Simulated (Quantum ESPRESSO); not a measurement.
# 1T-ZrSSe, 1 layer: a series in the field along the normal, part 3 of 4

What law, if any, do the results for 1T-ZrSSe, 1 layer follow against the field along the normal?

Quantum ESPRESSO 7.5; plane-wave DFT, PBE, GBRV ultrasoft pseudopotentials.

So far. Step 2 (Variable-cell relaxation of the reference):  The last row is no step: it is a fresh SCF in the final cell with a new plane-wave basis, +0 meV from the row before.

### Step 5. Bands along a path, 0 V/Å

Bands along a path place the edges.

The input, m0.bands.in:

```
&control
  prefix = 'm0.bands'
  outdir = './out'
  pseudo_dir = './pseudo'
  calculation = 'bands'
  tefield = .true.
  dipfield = .true.
/
&system
  ibrav = 0
  nat = 3
  ntyp = 3
  ecutwfc = 40
  ecutrho = 200
  occupations = 'smearing'
  smearing = 'fd'
  degauss = 0.002
  edir = 3
  emaxpos = 0.97
  eopreg = 0.04
  eamp = 0.0
  nbnd = 18
/
&electrons
  conv_thr = 1e-07
  mixing_beta = 0.4
  electron_maxstep = 120
  mixing_mode = 'local-TF'
/
ATOMIC_SPECIES
  Se  78.9710  se_pbe_v1.uspp.F.UPF
  Zr  91.2240  zr_pbe_v1.uspp.F.UPF
  S   32.0600  s_pbe_v1.4.uspp.F.UPF
CELL_PARAMETERS angstrom
  3.70096212600000 0.00000000000000 0.00000000000000
  -1.85048106300000 3.20512722000000 0.00000000000000
  0.00000000000000 0.00000000000000 20.30225778000000
ATOMIC_POSITIONS crystal
  Se  0.666666666700 0.333333333300 0.424920278400
  Zr  0.000000000000 0.000000000000 0.506104437700
  S   0.333333333300 0.666666666700 0.575060904200
K_POINTS crystal_b
4
  0.0000000000 0.0000000000 0.0000000000 10
  0.5000000000 0.0000000000 0.0000000000 10
  0.3333333333 0.3333333333 0.0000000000 10
  0.0000000000 0.0000000000 0.0000000000 1
```

Started as:

```console
$ cp -r out/m0.scf.save out/m0.bands.save
$ cp out/m0.scf.xml out/m0.bands.xml
$ OMP_NUM_THREADS=1 mpirun -n 4 pw.x -nk 4 -in m0.bands.in > m0.bands.out
```

Log:

```text
[banner, memory and clock lines left out]
Program PWSCF v.7.5 starts

          URL

     Presently no symmetry can be used with electric field

     Atomic positions and unit cell read from directory:
     ./out/m0.bands.save/

     G-vector sticks info

     bravais-lattice index     =            0
     lattice parameter (alat)  =       6.9938  a.u.
     unit-cell volume          =    1625.1777 (a.u.)^3
     number of atoms/cell      =            3
     number of atomic types    =            3
     number of electrons       =        24.00
     number of Kohn-Sham states=           18
     kinetic-energy cutoff     =      40.0000  Ry
     charge density cutoff     =     200.0000  Ry
     Exchange-correlation=  SLA  PW   PBX  PBC
                           (   1   4   3   4   0   0   0)

     celldm(1)=   6.993805  celldm(2)=   0.000000  celldm(3)=   0.000000
     celldm(4)=   0.000000  celldm(5)=   0.000000  celldm(6)=   0.000000

     crystal axes: (cart. coord. in units of alat)
               a(1) = (   1.000000   0.000000   0.000000 )
               a(2) = (  -0.500000   0.866025   0.000000 )
               a(3) = (   0.000000   0.000000   5.485670 )

     reciprocal axes: (cart. coord. in units 2 pi/alat)
               b(1) = (  1.000000  0.577350 -0.000000 )
               b(2) = (  0.000000  1.154701  0.000000 )
               b(3) = (  0.000000 -0.000000  0.182293 )

     PseudoPot. # 1 for Se read from file:
     ./pseudo/se_pbe_v1.uspp.F.UPF
     Pseudo is Ultrasoft + core correction, Zval =  6.0
     Generated by new atomic code, or converted to UPF format
     Using radial grid of  877 points,  6 beta functions with:
                l(1) =   0
                l(2) =   0
                l(3) =   1
                l(4) =   1
                l(5) =   2
                l(6) =   2
     Q(r) pseudized with  8 coefficients,  rinner =    1.300   1.300   1.300
                                                       1.300   1.300

     PseudoPot. # 2 for Zr read from file:
     ./pseudo/zr_pbe_v1.uspp.F.UPF
     Pseudo is Ultrasoft + core correction, Zval = 12.0
     Generated by new atomic code, or converted to UPF format
     Using radial grid of  887 points,  6 beta functions with:
                l(1) =   0
                l(2) =   0
                l(3) =   1
                l(4) =   1
                l(5) =   2
                l(6) =   2
     Q(r) pseudized with  6 coefficients,  rinner =    1.200   1.200   1.200
                                                       1.200   1.200

     PseudoPot. # 3 for S  read from file:
     ./pseudo/s_pbe_v1.4.uspp.F.UPF
     Pseudo is Ultrasoft + core correction, Zval =  6.0
     Generated by new atomic code, or converted to UPF format
     Using radial grid of  907 points,  6 beta functions with:
                l(1) =   0
                l(2) =   0
                l(3) =   1
                l(4) =   1
                l(5) =   2
                l(6) =   2
     Q(r) pseudized with  8 coefficients,  rinner =    1.300   1.300   1.300
                                                       1.300   1.300

     atomic species   valence    mass     pseudopotential
     Se                6.00    78.97100     Se( 1.00)
     Zr               12.00    91.22400     Zr( 1.00)
     S                 6.00    32.06000     S ( 1.00)

     No symmetry found

   Cartesian axes

     site n.     atom                  positions (alat units)
         1        Se     tau(   1) = (   0.5000000   0.2886751   2.3309725  )
         2        Zr     tau(   2) = (   0.0000000   0.0000000   2.7763221  )
         3        S      tau(   3) = (  -0.0000000   0.5773503   3.1545945  )

     number of k points=    31  Fermi-Dirac smearing, width (Ry)=  0.0020
                       cart. coord. in units 2pi/alat
        k(    1) = (   0.0000000   0.0000000   0.0000000), wk =   0.0645161
        k(    2) = (   0.0500000   0.0288675   0.0000000), wk =   0.0645161
        k(    3) = (   0.1000000   0.0577350   0.0000000), wk =   0.0645161
        k(    4) = (   0.1500000   0.0866025   0.0000000), wk =   0.0645161
        k(    5) = (   0.2000000   0.1154701   0.0000000), wk =   0.0645161
        k(    6) = (   0.2500000   0.1443376   0.0000000), wk =   0.0645161
        k(    7) = (   0.3000000   0.1732051   0.0000000), wk =   0.0645161
        k(    8) = (   0.3500000   0.2020726   0.0000000), wk =   0.0645161
        k(    9) = (   0.4000000   0.2309401   0.0000000), wk =   0.0645161
        k(   10) = (   0.4500000   0.2598076   0.0000000), wk =   0.0645161
        k(   11) = (   0.5000000   0.2886751   0.0000000), wk =   0.0645161
        k(   12) = (   0.4833333   0.3175426   0.0000000), wk =   0.0645161
        k(   13) = (   0.4666667   0.3464102   0.0000000), wk =   0.0645161
        k(   14) = (   0.4500000   0.3752777   0.0000000), wk =   0.0645161
        k(   15) = (   0.4333333   0.4041452   0.0000000), wk =   0.0645161
        k(   16) = (   0.4166667   0.4330127   0.0000000), wk =   0.0645161
        k(   17) = (   0.4000000   0.4618802   0.0000000), wk =   0.0645161
        k(   18) = (   0.3833333   0.4907477   0.0000000), wk =   0.0645161
        k(   19) = (   0.3666667   0.5196152   0.0000000), wk =   0.0645161
        k(   20) = (   0.3500000   0.5484828   0.0000000), wk =   0.0645161
        k(   21) = (   0.3333333   0.5773503   0.0000000), wk =   0.0645161
        k(   22) = (   0.3000000   0.5196152   0.0000000), wk =   0.0645161
        k(   23) = (   0.2666667   0.4618802   0.0000000), wk =   0.0645161
        k(   24) = (   0.2333333   0.4041452   0.0000000), wk =   0.0645161
        k(   25) = (   0.2000000   0.3464102   0.0000000), wk =   0.0645161
        k(   26) = (   0.1666667   0.2886751   0.0000000), wk =   0.0645161
        k(   27) = (   0.1333333   0.2309401   0.0000000), wk =   0.0645161
        k(   28) = (   0.1000000   0.1732051   0.0000000), wk =   0.0645161
        k(   29) = (   0.0666667   0.1154701   0.0000000), wk =   0.0645161
        k(   30) = (   0.0333333   0.0577350   0.0000000), wk =   0.0645161
        k(   31) = (   0.0000000   0.0000000   0.0000000), wk =   0.0645161

     Dense  grid:    77681 G-vectors     FFT dimensions: (  32,  32, 180)

     Smooth grid:    55565 G-vectors     FFT dimensions: (  30,  30, 160)

     The potential is recalculated from file :
     ./out/m0.bands.save/charge-density

     negative rho (up, down):  6.359E-02 0.000E+00

     Adding external electric field

     Computed dipole along edir(3) :
        Dipole                0.0038 Ry au,          0.0097 Debye
        Dipole field          0.0000 Ry au,

        Potential amp.       -0.0022 Ry
        Total length         36.8311 bohr

     Starting wfcs are   21 randomized atomic wfcs

     Band Structure Calculation
     Davidson diagonalization with overlap

     ethr =  4.17E-10,  avg # of iterations = 56.2

     End of band structure calculation

          k = 0.0000 0.0000 0.0000 (  6911 PWs)   bands (ev):

   -51.1408 -29.1973 -29.0660 -29.0660 -14.7502 -13.7409  -5.9831  -4.7058
    -4.7058  -3.0749  -1.8395  -1.8395  -0.5981  -0.5981   0.1462   2.8791
     2.8791   2.9511

          k = 0.0500 0.0289 0.0000 (  6879 PWs)   bands (ev):

   -51.1403 -29.1960 -29.0720 -29.0673 -14.7257 -13.7415  -5.9510  -4.7754
    -4.6928  -3.0088  -2.0628  -1.9394  -0.5484  -0.4845   0.1980   2.6884
     2.8593   3.0379

          k = 0.1000 0.0577 0.0000 (  6890 PWs)   bands (ev):

   -51.1391 -29.1922 -29.0891 -29.0710 -14.6541 -13.7431  -5.8573  -4.9405
    -4.6567  -2.8920  -2.5343  -2.1586  -0.5246  -0.2269   0.3394   2.3631
     2.8129   3.2641

          k = 0.1500 0.0866 0.0000 (  6884 PWs)   bands (ev):

   -51.1373 -29.1863 -29.1155 -29.0767 -14.5410 -13.7449  -5.7124  -5.1269
    -4.6064  -3.2359  -2.6497  -2.3957  -0.5868   0.0663   0.5127   2.1157
     2.7709   3.5613

          k = 0.2000 0.1155 0.0000 (  6880 PWs)   bands (ev):

   -51.1349 -29.1794 -29.1482 -29.0839 -14.3967 -13.7447  -5.5580  -5.2650
    -4.5557  -3.8214  -2.6101  -2.6004  -0.7040   0.3375   0.6739   2.0482
     2.7645   3.8827

          k = 0.2500 0.1443 0.0000 (  6918 PWs)   bands (ev):

   -51.1324 -29.1875 -29.1682 -29.0919 -14.2376 -13.7370  -5.5606  -5.2126
    -4.5197  -4.3353  -2.7492  -2.6847  -0.8419   0.5606   0.8196   2.1937
     2.8097   4.2111

          k = 0.3000 0.1732 0.0000 (  6942 PWs)   bands (ev):

   -51.1298 -29.2224 -29.1611 -29.0998 -14.0903 -13.7091  -5.7075  -5.1223
    -4.6093  -4.5084  -2.8678  -2.8359  -0.9695   0.7327   0.9638   2.5107
     2.8985   4.4477

          k = 0.3500 0.2021 0.0000 (  6934 PWs)   bands (ev):

   -51.1274 -29.2546 -29.1537 -29.1069 -13.9898 -13.6429  -5.9395  -5.1624
    -4.5473  -4.5200  -3.0961  -2.8704  -1.0719   0.8644   1.1097   2.9249
     3.0054   4.3528

          k = 0.4000 0.2309 0.0000 (  6960 PWs)   bands (ev):

   -51.1255 -29.2800 -29.1477 -29.1126 -13.9441 -13.5490  -6.1944  -5.1444
    -4.5428  -4.4493  -3.2792  -2.8734  -1.1478   0.9639   1.2437   3.1017
     3.3354   4.1472

          k = 0.4500 0.2598 0.0000 (  6936 PWs)   bands (ev):

   -51.1243 -29.2963 -29.1438 -29.1162 -13.9284 -13.4711  -6.3790  -5.0665
    -4.5631  -4.4557  -3.3557  -2.8659  -1.1969   1.0295   1.3416   3.1668
     3.5541   4.1032

          k = 0.5000 0.2887 0.0000 (  6960 PWs)   bands (ev):

   -51.1239 -29.3019 -29.1425 -29.1175 -13.9248 -13.4417  -6.4451  -5.0166
    -4.5710  -4.4908  -3.3657  -2.8619  -1.2145   1.0528   1.3780   3.1896
     3.5715   4.1413

          k = 0.4833 0.3175 0.0000 (  6956 PWs)   bands (ev):

   -51.1239 -29.3010 -29.1424 -29.1192 -13.9203 -13.4432  -6.4325  -5.0325
    -4.5646  -4.4820  -3.3660  -2.9261  -1.1628   1.0468   1.3648   3.1315
     3.5961   4.1857

          k = 0.4667 0.3464 0.0000 (  6961 PWs)   bands (ev):

   -51.1238 -29.2984 -29.1420 -29.1241 -13.9069 -13.4477  -6.3952  -5.0750
    -4.5503  -4.4553  -3.3702  -3.0934  -1.0296   1.0308   1.3260   3.0036
     3.6327   4.3098

          k = 0.4500 0.3753 0.0000 (  6967 PWs)   bands (ev):

   -51.1235 -29.2942 -29.1414 -29.1320 -13.8857 -13.4550  -6.3339  -5.1333
    -4.5365  -4.4120  -3.4046  -3.2974  -0.8541   1.0093   1.2647   2.8605
     3.6471   4.4943

          k = 0.4333 0.4041 0.0000 (  6969 PWs)   bands (ev):

   -51.1233 -29.2884 -29.1427 -29.1405 -13.8581 -13.4644  -6.2502  -5.1973
    -4.5315  -4.3556  -3.5987  -3.3750  -0.6637   0.9842   1.1874   2.7305
     3.6307   4.7225

          k = 0.4167 0.4330 0.0000 (  6977 PWs)   bands (ev):

   -51.1230 -29.2812 -29.1554 -29.1397 -13.8262 -13.4753  -6.1462  -5.2593
    -4.5501  -4.2893  -3.8287  -3.4193  -0.4728   0.9481   1.1080   2.6317
     3.5814   4.9832

          k = 0.4000 0.4619 0.0000 (  6969 PWs)   bands (ev):

   -51.1226 -29.2726 -29.1696 -29.1387 -13.7927 -13.4866  -6.0250  -5.3135
    -4.6216  -4.2155  -4.0039  -3.4804  -0.2881   0.8836   1.0466   2.5778
     3.5000   5.2664

          k = 0.3833 0.4907 0.0000 (  6969 PWs)   bands (ev):

   -51.1223 -29.2629 -29.1845 -29.1379 -13.7613 -13.4966  -5.8917  -5.3551
    -4.7652  -4.1392  -4.0889  -3.5601  -0.1153   0.7949   1.0028   2.5776
     3.3902   5.5559

          k = 0.3667 0.5196 0.0000 (  6969 PWs)   bands (ev):

   -51.1221 -29.2523 -29.1996 -29.1371 -13.7360 -13.5038  -5.7554  -5.3781
    -4.9501  -4.1234  -4.0450  -3.6544   0.0354   0.7092   0.9608   2.6306
     3.2600   5.7742

          k = 0.3500 0.5485 0.0000 (  6965 PWs)   bands (ev):

   -51.1219 -29.2412 -29.2136 -29.1366 -13.7201 -13.5069  -5.6398  -5.3694
    -5.1289  -4.1210  -3.9591  -3.7547   0.1416   0.6545   0.9192   2.7207
     3.1266   5.8505

          k = 0.3333 0.5774 0.0000 (  6933 PWs)   bands (ev):

   -51.1218 -29.2333 -29.2227 -29.1364 -13.7151 -13.5072  -5.5933  -5.3299
    -5.2345  -4.1171  -3.8919  -3.8290   0.1773   0.6435   0.8972   2.7838
     3.0504   5.8673

          k = 0.3000 0.5196 0.0000 (  6959 PWs)   bands (ev):

   -51.1221 -29.2488 -29.2020 -29.1373 -13.7299 -13.5156  -5.7042  -5.3741
    -5.0065  -4.1425  -4.0209  -3.6538   0.1042   0.5943   1.0056   2.5983
     3.2711   5.8189

          k = 0.2667 0.4619 0.0000 (  6957 PWs)   bands (ev):

   -51.1231 -29.2571 -29.1770 -29.1401 -13.7626 -13.5600  -5.7905  -5.3467
    -4.7842  -4.1604  -4.1148  -3.4233  -0.0140   0.4901   1.1543   2.4092
     3.4812   5.6507

          k = 0.2333 0.4041 0.0000 (  6969 PWs)   bands (ev):

   -51.1249 -29.2519 -29.1553 -29.1429 -13.8145 -13.6409  -5.7415  -5.3148
    -4.6811  -4.2960  -3.9540  -3.1679  -0.1425   0.3807   1.2400   2.2775
     3.4286   5.3848

          k = 0.2000 0.3464 0.0000 (  6969 PWs)   bands (ev):

   -51.1273 -29.2332 -29.1554 -29.1282 -13.9238 -13.7093  -5.6089  -5.2467
    -4.7388  -4.3182  -3.7078  -2.9107  -0.2499   0.2536   1.2679   2.1749
     3.1077   4.9888

          k = 0.1667 0.2887 0.0000 (  6957 PWs)   bands (ev):

   -51.1303 -29.2035 -29.1638 -29.1095 -14.0982 -13.7372  -5.4950  -5.1934
    -4.7970  -4.1856  -3.4217  -2.6951  -0.3012   0.1227   1.1609   2.1941
     2.6793   4.5415

          k = 0.1333 0.2309 0.0000 (  6943 PWs)   bands (ev):

   -51.1333 -29.1749 -29.1654 -29.0938 -14.2936 -13.7454  -5.4111  -5.3522
    -4.6494  -3.9000  -3.0817  -2.5776  -0.3050   0.0049   0.9287   2.3136
     2.3512   4.1196

          k = 0.1000 0.1732 0.0000 (  6913 PWs)   bands (ev):

   -51.1362 -29.1830 -29.1287 -29.0816 -14.4763 -13.7459  -5.6249  -5.2061
    -4.6093  -3.3921  -2.7061  -2.5835  -0.3092  -0.1270   0.6639   2.1690
     2.5498   3.7322

          k = 0.0667 0.1155 0.0000 (  6877 PWs)   bands (ev):

   -51.1386 -29.1906 -29.0960 -29.0729 -14.6231 -13.7438  -5.8164  -4.9975
    -4.6462  -2.8949  -2.6202  -2.2968  -0.3637  -0.3043   0.4107   2.3102
     2.7279   3.3680

          k = 0.0333 0.0577 0.0000 (  6863 PWs)   bands (ev):

   -51.1402 -29.1955 -29.0739 -29.0678 -14.7176 -13.7417  -5.9404  -4.7965
    -4.6887  -2.9895  -2.1223  -1.9757  -0.5118  -0.4774   0.2158   2.6445
     2.8433   3.0693

          k = 0.0000 0.0000 0.0000 (  6911 PWs)   bands (ev):

   -51.1408 -29.1973 -29.0660 -29.0660 -14.7502 -13.7409  -5.9831  -4.7058
    -4.7058  -3.0749  -1.8395  -1.8395  -0.5981  -0.5981   0.1462   2.8791
     2.8791   2.9511

     XML data file, pseudopotentials, collected wavefunctions

                                        0.00s GPU  (     458 calls)
```

Elapsed: 17 s, on 4 MPI ranks of Intel Xeon Platinum 8375C at 2.90GHz (Ice Lake), shared host; peak memory 0.37 GiB; 68 s of CPU time.

Numbers from this step:

- valence top, on the run's zero: -1.839 eV
- gap by band count: 0.6250 eV

Band numbers count within the set of bands kept for display. The electronic bands at the labelled points (eV, zero at the highest filled level of the SCF mesh; v1 is the highest filled band, c1 the lowest empty one):

```csv
point,v4,v3,v2,v1,c1,c2,c3,c4
Γ,-2.87,-1.24,0.00,0.00,1.24,1.24,1.99,4.72
halfway,-2.68,-2.50,-0.91,-0.85,1.00,2.40,2.66,4.03
M,-2.73,-2.65,-1.53,-1.02,0.63,2.89,3.22,5.03
halfway,-2.71,-2.45,-1.99,-1.58,1.37,2.79,2.95,4.47
K,-3.40,-2.28,-2.05,-1.99,2.02,2.48,2.74,4.62
halfway,-2.96,-2.35,-1.58,-0.86,1.54,1.96,3.00,4.03
Γ,-2.87,-1.24,0.00,0.00,1.24,1.24,1.99,4.72
```

Along this path the valence top lies at Γ and the conduction bottom at M.

### Step 6. SCF with pw.x, 0.05 V/Å

The input, m1.scf.in:

```
&control
  prefix = 'm1.scf'
  outdir = './out'
  pseudo_dir = './pseudo'
  calculation = 'scf'
  tprnfor = .true.
  tefield = .true.
  dipfield = .true.
/
&system
  ibrav = 0
  nat = 3
  ntyp = 3
  ecutwfc = 40
  ecutrho = 200
  occupations = 'smearing'
  smearing = 'fd'
  degauss = 0.002
  edir = 3
  emaxpos = 0.97
  eopreg = 0.04
  eamp = 0.00097235
  nbnd = 18
/
&electrons
  conv_thr = 1e-09
  mixing_beta = 0.4
  electron_maxstep = 120
  mixing_mode = 'plain'
  startingpot = 'file'
/
ATOMIC_SPECIES
  Se  78.9710  se_pbe_v1.uspp.F.UPF
  Zr  91.2240  zr_pbe_v1.uspp.F.UPF
  S   32.0600  s_pbe_v1.4.uspp.F.UPF
CELL_PARAMETERS angstrom
  3.70096212600000 0.00000000000000 0.00000000000000
  -1.85048106300000 3.20512722000000 0.00000000000000
  0.00000000000000 0.00000000000000 20.30225778000000
ATOMIC_POSITIONS crystal
  Se  0.666666666700 0.333333333300 0.424920278400
  Zr  0.000000000000 0.000000000000 0.506104437700
  S   0.333333333300 0.666666666700 0.575060904200
K_POINTS automatic
  12 12 1 0 0 0
```

Started as:

```console
$ cp -r out/m0.scf.save out/m1.scf.save
$ OMP_NUM_THREADS=1 mpirun -n 4 pw.x -nk 4 -in m1.scf.in > m1.scf.out
```

Log:

```text
[banner, memory and clock lines left out]
Program PWSCF v.7.5 starts
[...]
number of electrons       =        24.00
     number of Kohn-Sham states=           18
     kinetic-energy cutoff     =      40.0000  Ry
     charge density cutoff     =     200.0000  Ry
[...]
number of k points=    74  Fermi-Dirac smearing, width (Ry)=  0.0020
[...]
Dense  grid:    77681 G-vectors     FFT dimensions: (  32,  32, 180)
[...]
The initial density is read from file :
[...]
negative rho (up, down):  6.359E-02 0.000E+00
[...]
Starting wfcs are   21 randomized atomic wfcs
[...]
negative rho (up, down):  6.361E-02 0.000E+00
[...]
estimated scf accuracy    <       0.00198919 Ry
[...]
negative rho (up, down):  6.361E-02 0.000E+00
[...]
estimated scf accuracy    <       0.01546311 Ry
[...]
negative rho (up, down):  6.361E-02 0.000E+00
[...]
estimated scf accuracy    <       0.00000411 Ry
[...]
negative rho (up, down):  6.360E-02 0.000E+00
[...]
estimated scf accuracy    <       0.00000185 Ry
[...]
negative rho (up, down):  6.360E-02 0.000E+00
[...]
estimated scf accuracy    <       0.00000023 Ry
[...]
negative rho (up, down):  6.360E-02 0.000E+00
[...]
estimated scf accuracy    <       0.00000002 Ry
[...]
negative rho (up, down):  6.360E-02 0.000E+00
[...]
estimated scf accuracy    <          2.9E-09 Ry
[...]
negative rho (up, down):  6.359E-02 0.000E+00
[...]
Computed dipole along edir(3) :
        Dipole                0.0347 Ry au,          0.0882 Debye
        Dipole field          0.0003 Ry au,
        E field amplitude [Ha a.u.]:  9.7235E-04
        Potential amp.        0.0519 Ry
        Total length         36.8311 bohr
[...]
the Fermi energy is    -1.5315 ev
!    total energy              =    -167.17508700 Ry
     estimated scf accuracy    <          1.9E-10 Ry
     smearing contrib. (-TS)   =      -0.00000002 Ry
     internal energy E=F+TS    =    -167.17508698 Ry
[...]
one-electron contribution =    -711.58118036 Ry
     hartree contribution      =     356.00642240 Ry
     xc contribution           =     -55.94734315 Ry
     ewald contribution        =     244.34707229 Ry
     electric field correction =      -0.00005817 Ry
     convergence has been achieved in   8 iterations
     negative rho (up, down):  6.359E-02 0.000E+00
[...]
Total force =     0.004493     Total SCF correction =     0.000061
[...]
```

Run time: 39 s. Hardware: 4 MPI ranks; peak memory 0.57 GiB; 2.6 min of CPU time.

This step gave:

* free energy: -2274.5329 eV
* Fermi energy: -1.532 eV
* dipole along the normal: 0.01836 e·Å
* valence top, on the run's zero: -1.836 eV
* conduction bottom, on the run's zero: -1.208 eV
* gap by band count: 0.6276 eV

[end of part 3 of 4]

[Logs are printed without paths, hosts, clocks, repeated set-up lines and the standing remarks that a program may print on its own settings, such as how far it seeks lower states.]

[Hosts, paths, dates, database ids (printed as entryN), source tags and the programs' standing remarks are cut or masked in the printed files.]

[Maps of the electrostatic potential energy from the unnamed code leave out the sawtooth potential of an applied field or a dipole correction, so their vacuum need not be flat; planar profiles and work functions include it.]
